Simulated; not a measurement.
# How settings change the result for random zinc-blende (Ga, In, Al)As solid solution (64 atoms), part 3 of 3

Aim: see how far forces, energy, pressure and gap of random zinc-blende (Ga, In, Al)As solid solution (64 atoms) move when the settings change, and what each change costs. A setting counts as converged where the r.m.s. difference of forces stays under 1 % of the r.m.s. force.

Kohn-Sham DFT, PBE, PAW (set soft_2), plane waves.

The cell: 10 In, 32 As, 11 Ga and 11 Al. The host structure and its lattice constant were typed by rule, without a check against the phase diagram. Only the Γ point is sampled in the main run, in a cell whose shortest periodic width is 12 Å.

So far. Step 8 (Norm-conserving potentials (1143 eV)): Forces differ from the reference by 5.3 meV/Å r.m.s., 0.49 % of their size; the pressure by +0.075 GPa. It took 23 s and 10 cycles; the reference's time can't be set against it, since the two runs asked for unlike analyses. Step 9 (Another setting: scf.mixing.preconditioner = "none"): Forces differ from the reference by 0.007 meV/Å r.m.s., 6.0e-4 % of their size, well within a tolerance of 1 %.

### 11. The reference in detail (continued)

Electrostatic potential energy in the ac plane at fractional y = 0.246, with atoms of In and Ga and Al within 0.2 Å of it. With pseudopotentials it is smooth inside the atoms' cores, unlike the true potential.

Ten even steps from '0' (-15 eV) to '9' (12 eV), each cell a mean:
```
999985100048999999999861000279999
999987533578999999999985223689999
999998888899999999999998878888999
678899999999999888889999999988876
026899999999997533468999999998620
003799999999985244237999999998400
004899999999985255337899999998500
357899999999987422357899999998753
889889999999998776777889999999988
999998876678999999888887778899999
999998632236899999998863223689999
999997325524899999998732542489999
999998423325899999999742432589999
999998753457899999999864335789999
999999988888899988988888788899999
678999999999887656788899999998876
015899999999975222368999999998510
001799999999862364258999999997200
001789999999973233268999999997200
026889999999987534688999999998620
778888999999999888898999999999887
999888766789999999999988778899999
999986200258999999999974112589999
999984000037999999999851000279999
```
Columns run along a (11.6 Å; values clipped at the 3rd and 97th percentile), rows up along c (11.6 Å). Atoms in or near the plane, at fractional coordinates: In at (0.99, 0.25), Ga at (0.24, 0.00), Ga at (0.99, 0.75), Al at (0.26, 0.50), Al at (0.50, 0.25), Ga at (0.76, 0.99), Al at (0.51, 0.74), Al at (0.74, 0.50).

Mean Löwdin charges: Al +0.41, As -0.23, Ga +0.10, In +0.33 e. Charges this small depend on the projection, at times even in sign. The charge on As changes by +0.071 e for each Ga neighbour that takes the place of another kind, on average.

### 12. Structure statistics

Bonds and neighbours are counted at the geometry of the runs.

Density 4.96 g/cm³, 24.1 Å³ an atom.

Pair distribution functions g(r), in bins of 0.2 Å:

```csv
r (Å),total,As-As,As-Al,As-Ga,As-In,Al-Al,Al-Ga
2.20,0.06,0.00,0.35,0.00,0.00,0.00,0.00
2.40,3.21,0.00,5.61,6.27,7.49,0.00,0.00
2.60,2.62,0.00,5.79,5.33,4.58,0.00,0.00
2.80,0.24,0.00,0.47,0.70,0.23,0.00,0.00
3.00,0.00,0.00,0.00,0.00,0.00,0.00,0.00
3.20,0.00,0.00,0.00,0.00,0.00,0.00,0.00
3.40,0.00,0.00,0.00,0.00,0.00,0.00,0.00
3.60,0.00,0.00,0.00,0.00,0.00,0.00,0.00
3.80,0.42,0.65,0.00,0.00,0.00,2.04,1.03
4.00,3.48,7.21,0.00,0.00,0.00,9.44,5.31
4.20,2.81,5.62,0.00,0.00,0.00,3.50,7.26
4.40,0.22,0.32,0.00,0.09,0.10,0.00,0.79
4.60,1.09,0.00,2.27,2.09,2.15,0.00,0.00
4.80,3.21,0.00,6.50,6.07,6.72,0.00,0.00
5.00,0.69,0.00,1.27,1.76,1.09,0.00,0.00
5.20,0.00,0.00,0.00,0.00,0.00,0.00,0.00
5.40,0.01,0.04,0.00,0.00,0.00,0.00,0.00
5.60,0.43,0.72,0.00,0.00,0.00,1.29,0.64
5.80,1.06,2.33,0.00,0.00,0.00,3.02,1.81
6.00,0.34,0.34,0.33,0.24,0.16,0.57,0.29
6.20,1.45,0.03,2.92,2.92,2.83,0.00,0.00
6.40,1.24,0.00,2.40,2.40,2.63,0.00,0.00
6.60,0.10,0.00,0.16,0.24,0.18,0.00,0.00
6.80,0.26,0.49,0.00,0.00,0.00,0.43,0.54
7.00,2.44,4.99,0.00,0.00,0.00,3.92,5.15
7.20,1.94,3.59,0.10,0.43,0.11,2.38,3.94
7.40,1.29,0.13,2.48,2.33,2.54,0.18,0.09
7.60,1.27,0.00,2.58,2.51,2.54,0.00,0.00
```

Bonds by pair of elements; cutoffs follow the first minimum of g(r), held within bounds set by covalent radii, and pairs that aren't listed don't count as bonded:

```csv
pair A-B,cutoff (Å),bonds,mean length (Å),spread (Å),shortest (Å),B about A,A about B
As-Al,3.08,44,2.52,0.099,2.24,1.38,4
As-Ga,3.12,44,2.50,0.098,2.31,1.38,4
As-In,3.23,40,2.50,0.11,2.30,1.25,4
```

How many atoms have how many bonded neighbours:

```csv
element,mean,4
Al,4,11
As,4,32
Ga,4,11
In,4,10
```

Bond angles (no mean is given where the spread exceeds 20°):

```csv
angle,count,mean (°),spread (°)
As-Ga-As,66,109,4
As-Al-As,66,109,3.9
As-In-As,60,109,3.9
Al-As-Ga,48,110,3.7
Ga-As-In,42,109,4.8
```

Rings of the network by King's shortest-path rule, up to 12 atoms, one path for each pair of neighbours; H, halogens, alkali and alkaline-earth atoms are left out, and the last column divides by all other atoms, bonded or not:

```csv
ring size (atoms),rings,per network atom
6,127,1.98
```

For some of the pairs, g(r) has its first main peak near 4.08 Å (As-As), 2.51 Å (As-Al), 2.50 Å (As-Ga), 2.47 Å (As-In), 4.05 Å (Al-Al) and 4.12 Å (Al-Ga). By these cutoffs all Al atoms have 4, all As atoms have 4, all Ga atoms have 4 and all In atoms have 4 bonded neighbours. The As-Ga-As angle averages 109° with a spread of 4°. All rings counted have 6 atoms.

Local excerpt of 8 atoms (numbers count through the whole input) about As20, which bears the longest force; x, y, z are measured from there.

```csv
atom,x,y,z,distance (Å),bonds,Löwdin charge (e),Fx,Fy,Fz (eV/Å)
As20,0.00,0.00,0.00,0.00,4,-0.25,1.94,1.44,3.66
In19,-1.35,-1.25,-1.38,2.30,4,0.34,-1.07,-3.12,-1.34
In5,1.55,1.46,-1.37,2.53,4,0.36,-1.48,0.62,1.30
Ga9,-1.46,1.46,1.52,2.56,4,0.09,1.40,0.65,0.08
Al31,1.56,-1.41,1.56,2.62,4,0.42,-0.19,0.37,-0.06
As38,-2.80,2.83,0.02,3.98,4,-0.16,-0.42,0.71,1.65
As54,-2.72,-2.92,0.18,4.00,4,-0.26,-0.74,0.73,0.30
As56,-2.80,0.07,-2.86,4.01,4,-0.21,-0.22,0.85,0.30
```

The column of bonds counts only the pairs As-Al within 3.08 Å, As-Ga within 3.12 Å, As-In within 3.23 Å; other neighbours, such as metal atoms beside each other in a compound, aren't counted, and periodic images can show an atom twice.

### 13. Outcome

```
free energy per atom                             : -4045.4457 eV/atom
density                                          : 4.963 g/cm³
pressure                                         : 5.298 GPa
r.m.s. force component                           : 1.095 eV/Å
gap (highest filled to lowest empty level) : 0.3472 eV
wall time of the 8 DFT runs                      : 3.8 min
```

In words: Tightening the reference moves its forces by 0.021 % with a cutoff of 600 eV and 2.6 % with the k-mesh 2×2×2, so it isn't converged in k-sampling. Of the other numerical variants, scf.mixing.preconditioner = "none" (6.0e-4 %) and support functions high (0.025 %) stay within 1 % of the reference; cutoff 200 eV (11 %) lies over 1 %. Among the changes of functional, dispersion, potentials or spin set against this reference, functional BLYP moves the forces most, by 53 meV/Å r.m.s. (4.8 %). At 64 atoms the run with support functions high takes roughly 15 times the time of plane waves (whose run also made extra analyses, so the like-for-like ratio is larger), in 22 SCF cycles against 8. Differences between support functions and plane waves include what basis error the plane-wave run still has.

The highest filled and lowest empty levels differ by 0.347 eV (at Γ alone); a semilocal functional tends to put such gaps too low. With the cutoffs above, all Al atoms have 4, all As atoms have 4, all Ga atoms have 4 and all In atoms have 4 bonded neighbours.

Caveats: The geometry was built by rule, was displaced at random and isn't relaxed at this level: its force components are 1.1 eV/Å r.m.s. The pressure of 5.3 GPa belongs to a cell and atoms that aren't relaxed at this level.

Wall times in the study that this comes from, which may hold more runs than are used here (Al11In10Ga11As32, 64 atoms), all on 8 threads of AMD EPYC 9R45 (Zen 5), shared host:

| run | level | k-mesh | cutoff | runs | wall time |
| --- | --- | --- | --- | --- | --- |
| SCF and DOS | PBE | 1×1×1 | 420 eV | 2 | 7.2 to 7.4 s each |
| SCF and DOS | BLYP | 1×1×1 | 420 eV | 1 | 7 s |
| SCF and DOS (altered settings) | PBE | 1×1×1 | 200 eV | 1 | 3.3 s |
| SCF and DOS | PBE | 2×2×2 | 420 eV | 1 | 64 s |
| SCF and DOS | PBE | 1×1×1 | 600 eV | 1 | 10 s |
| SCF and DOS | PBE, high-accuracy support functions | 1×1×1 | 420 eV | 1 | 1.8 min |
| SCF and DOS | PBE | 1×1×1 | 1142.9 eV | 1 | 23 s |

[Logs are printed without paths, hosts, clocks, repeated set-up lines and the standing remarks that a program may print on its own settings, such as how far it seeks lower states.]

[Hosts, paths, dates, database ids (printed as entryN), source tags and the programs' standing remarks are cut or masked in the printed files.]
